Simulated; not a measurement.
# B on Rh(111): change of the work function, part 2 of 2

Wanted: Δφ(θ) for B/Rh(111), starting from the fcc site.

Plane-wave DFT, PBE, built-in PAW.

So far, work function, upper face (eV): step 2 (the clean slab) 5.17; step 3 (37 atoms, coverage 0.111 ML, cell 3x3) 5.29; step 4 (17 atoms, coverage 0.25 ML, cell 2x2) 5.42.

**5. Adsorbate added, k-mesh 6×6×1, coverage 0.5 ML**

System of this step: BRh8 (B/Rh(111)). The cell holds 18 atoms: 16 Rh and 2 B. Cell: a = 5.374 Å, b = 5.374 Å, c = 26.309 Å, α = 90.0°, β = 90.0°, γ = 60.0°. Vacuum lies along c.

Contents of input.yaml:

```yaml
crystal:
  lattice:
    - [5.374011537, -1.0e-10, 0.0]
    - [2.6870057685, 4.6540305112, 0.0]
    - [0.0, 0.0, 26.3093179413]
  atoms:
    - { symbol: Rh, position: [0.0, 0.0, 0.3420841247] }
    - { symbol: Rh, position: [0.1666666667, 0.1666666667, 0.4254740107] }
    - { symbol: Rh, position: [0.3333333333, 0.3333333333, 0.508720449] }
    - { symbol: Rh, position: [0.0, 0.0, 0.5919503694] }
    - { symbol: Rh, position: [0.0, 0.5, 0.3420841247] }
    - { symbol: Rh, position: [0.1666666667, 0.6666666667, 0.4254740107] }
    - { symbol: Rh, position: [0.3333333333, 0.8333333333, 0.508720449] }
    - { symbol: Rh, position: [0.0, 0.5, 0.5919503694] }
    - { symbol: Rh, position: [0.5, 0.0, 0.3420841247] }
    - { symbol: Rh, position: [0.6666666667, 0.1666666667, 0.4254740107] }
    - { symbol: Rh, position: [0.8333333333, 0.3333333333, 0.508720449] }
    - { symbol: Rh, position: [0.5, 0.0, 0.5919503694] }
    - { symbol: Rh, position: [0.5, 0.5, 0.3420841247] }
    - { symbol: Rh, position: [0.6666666667, 0.6666666667, 0.4254740107] }
    - { symbol: Rh, position: [0.8333333333, 0.8333333333, 0.508720449] }
    - { symbol: Rh, position: [0.5, 0.5, 0.5919503694] }
    - { symbol: B, position: [0.1666666667, 0.1666666667, 0.6579158753] }
    - { symbol: B, position: [0.6666666667, 0.1666666667, 0.6579158753] }
kpoints:
  mp_grid: { grid: [6, 6, 1] }
hamiltonian:
  xc: pbe
scf:
  occupations: { method: fermi_dirac, width: 0.1 }
  convergence: { dr2_threshold: 1.0e-08 }
efield:
  axis: 3
  dipole_correction: true
  ramp_position: 0.97
  ramp_width: 0.06
relax:
  f_tol: 0.02
  max_steps: 60
  constraints: [{ sites: [0, 1, 4, 5, 8, 9, 12, 13] }]
output:
  dos: { projected: true, e_range: [-8, 4] }
  write_potential: true
  write_density: true
  volumetric_format: npy
  elf: true
```

Command:

```bash
dft run input.yaml --threads 4 --pin off --max-ram 16384MiB --backend cpu --events-out ev --progress --plain --runs-dir out
```

It took 14 min on 4 threads of AMD EPYC 7571, shared host; peak memory 3.1 GiB.

Relaxation path:

```tsv
step	energy less that of the first step (eV)	largest force component (eV/Å)
1	0.0000	2.9448
2	-1.6539	1.9486
3	-2.0943	0.8019
4	-2.1395	0.5054
5	-2.1750	0.0883
6	-2.1758	0.0548
7	-2.1769	0.0023
```

Forces are held to the 4 operations that the run works with; a distortion that breaks them can't arise in this run.

The atoms that moved most (Å):

```tsv
atom	dx	dy	dz	length
B18	0.000	-0.001	-0.368	0.368
B17	0.000	-0.001	-0.368	0.368
Rh4	0.000	-0.198	0.234	0.306
Rh12	0.000	-0.198	0.234	0.306
Rh16	0.000	-0.115	0.067	0.133
Rh8	0.000	-0.115	0.067	0.133
Rh7	0.000	0.018	0.010	0.020
Rh15	0.000	0.018	0.010	0.020
```

Final coordinates:

```
Rh B
1.0
     5.37401    0.00000    0.00000
     2.68701    4.65403    0.00000
     0.00000    0.00000   26.30932
Rh B
16 2
Direct
  0.00000 0.00000 0.34208
  0.16667 0.16667 0.42547
  0.33285 0.33430 0.50856
  0.02127 0.95746 0.60083
  0.00000 0.50000 0.34208
  0.16667 0.66667 0.42547
  0.33145 0.83710 0.50909
  0.01233 0.47533 0.59450
  0.50000 0.00000 0.34208
  0.66667 0.16667 0.42547
  0.83285 0.33430 0.50856
  0.52127 0.95746 0.60083
  0.50000 0.50000 0.34208
  0.66667 0.66667 0.42547
  0.83145 0.83710 0.50909
  0.51233 0.47533 0.59450
  0.16678 0.16644 0.64394
  0.66678 0.16644 0.64394
```

The relaxation took 7 steps and lowered the energy by 2.2 eV; the largest force on the free atoms ends at 0.0023 eV/Å.

The covered face has 5.18 eV, +0.02 eV against the clean one; the bare back face has moved by -0.05 eV, a measure of how thin the slab is.

**6. The covered slab, k-mesh 12×12×1, coverage 1 ML**

System of this step: BRh4 (B/Rh(111)). The cell holds 5 atoms: 4 Rh and 1 B. Its edges and angles: a = 2.687 Å, b = 2.687 Å, c = 26.309 Å, α = 90.0°, β = 90.0°, γ = 60.0°. Vacuum lies along c.

input.yaml, the sections that differ from step 5:

```yaml
crystal:
  lattice:
    - [2.6870057685, 0.0, 0.0]
    - [1.3435028843, 2.3270152556, 0.0]
    - [0.0, 0.0, 26.3093179413]
  atoms:
    - { symbol: Rh, position: [0.0, 0.0, 0.3420841247] }
    - { symbol: Rh, position: [0.3333333333, 0.3333333333, 0.4254740107] }
    - { symbol: Rh, position: [0.6666666667, 0.6666666667, 0.508720449] }
    - { symbol: Rh, position: [0.0, 0.0, 0.5919503694] }
    - { symbol: B, position: [0.3333333333, 0.3333333333, 0.6579158753] }
kpoints:
  mp_grid: { grid: [12, 12, 1] }
relax:
  f_tol: 0.02
  max_steps: 60
  constraints: [{ sites: [0, 1] }]
output:
  write_potential: true
  write_density: true
  volumetric_format: npy
# hamiltonian, scf, efield: as in step 5
```

The job ended after 51 s (4 threads; peak memory 0.54 GiB).

Relaxation path:

```tsv
step	energy less that of the first step (eV)	largest force component (eV/Å)
1	0.0000	2.8403
2	-0.4632	1.5055
3	-0.6443	0.6325
4	-0.6557	0.3208
5	-0.6622	0.0157
```

Forces are held to the 6 operations that the run works with; a distortion that breaks them can't arise in this run.

The atoms that moved most (Å):

```tsv
atom	dx	dy	dz	length
B5	0.000	0.000	-0.260	0.260
Rh4	0.000	0.000	0.200	0.200
Rh3	0.000	0.000	-0.014	0.014
```

The relaxed structure:

```xyz
5
Lattice="2.6870 0.0000 0.0000 1.3435 2.3270 0.0000 0.0000 0.0000 26.3093" Properties=species:S:1:pos:R:3
Rh    0.0000    0.0000    9.0000
Rh    1.3435    0.7757   11.1939
Rh    2.6870    1.5513   13.3699
Rh    0.0000    0.0000   15.7735
B     1.3435    0.7757   17.0495
```

The relaxation took 5 steps and lowered the energy by 0.66 eV; the largest force on the free atoms ends at 0.016 eV/Å.

The covered face has 4.39 eV, -0.78 eV against the clean one; the bare back face has moved by -0.08 eV, a measure of how thin the slab is.

**7. Work function against coverage**

This step: plane-wave DFT, PBE, built-in PAW; work function against coverage.

The runs are now put side by side.

This step gave:

| Property | Result |
| --- | --- |
| work function of the clean face | 5.167 eV |
| largest change of the work function | -0.7810 eV |

Table of work function of the covered face by coverage:

```tsv
coverage (adsorbates/nm²)	work function of the covered face (eV)
0.00	5.17
1.78	5.29
4.00	5.42
8.00	5.18
15.99	4.39
```

The dipole per adsorbate comes from the change of the cell's dipole. Coverage, by row:

```tsv
coverage (1/nm²)	coverage (ML)	work function (eV)	change (eV)	dipole per adsorbate, positive end outwards (debye)	mean height of the added atoms over the highest substrate atom (Å)
1.777	0.1111	5.288	0.1211	-0.188	1.133
3.998	0.25	5.421	0.2534	-0.181	1.172
7.997	0.5	5.185	0.01708	-0.022	1.134
15.99	1	4.386	-0.781	0.116	1.276
```

**8. Results**

```json
{
 "work function of the clean face": "5.17 eV",
 "work function at 0.11 ML": "5.29 eV",
 "work function at 0.25 ML": "5.42 eV",
 "work function at 0.5 ML": "5.18 eV",
 "work function at 1 ML": "4.39 eV",
 "dipole per adsorbate at 0.11 ML, positive end outwards": "-0.19 D"
}
```

**Reading.** At the lowest coverage B changes the work function of Rh(111) by under 0.15 eV, within the error of so thin a slab; the largest change, -0.78 eV, comes at higher coverage. The slab has 4 layers, at the tabulated experimental lattice constant, one starting site was run, and quantum-size effects of a slab this thin can reach one or two tenths of an eV.

[Logs are printed without paths, hosts, clocks, repeated set-up lines and the standing remarks that a program may print on its own settings, such as how far it seeks lower states.]

[Hosts, paths, dates, database ids (printed as entryN), source tags and the programs' standing remarks are cut or masked in the printed files.]

[Maps of the electrostatic potential energy from the program leave out the sawtooth potential of an applied field or a dipole correction, so their vacuum need not be flat; planar profiles and work functions include it.]
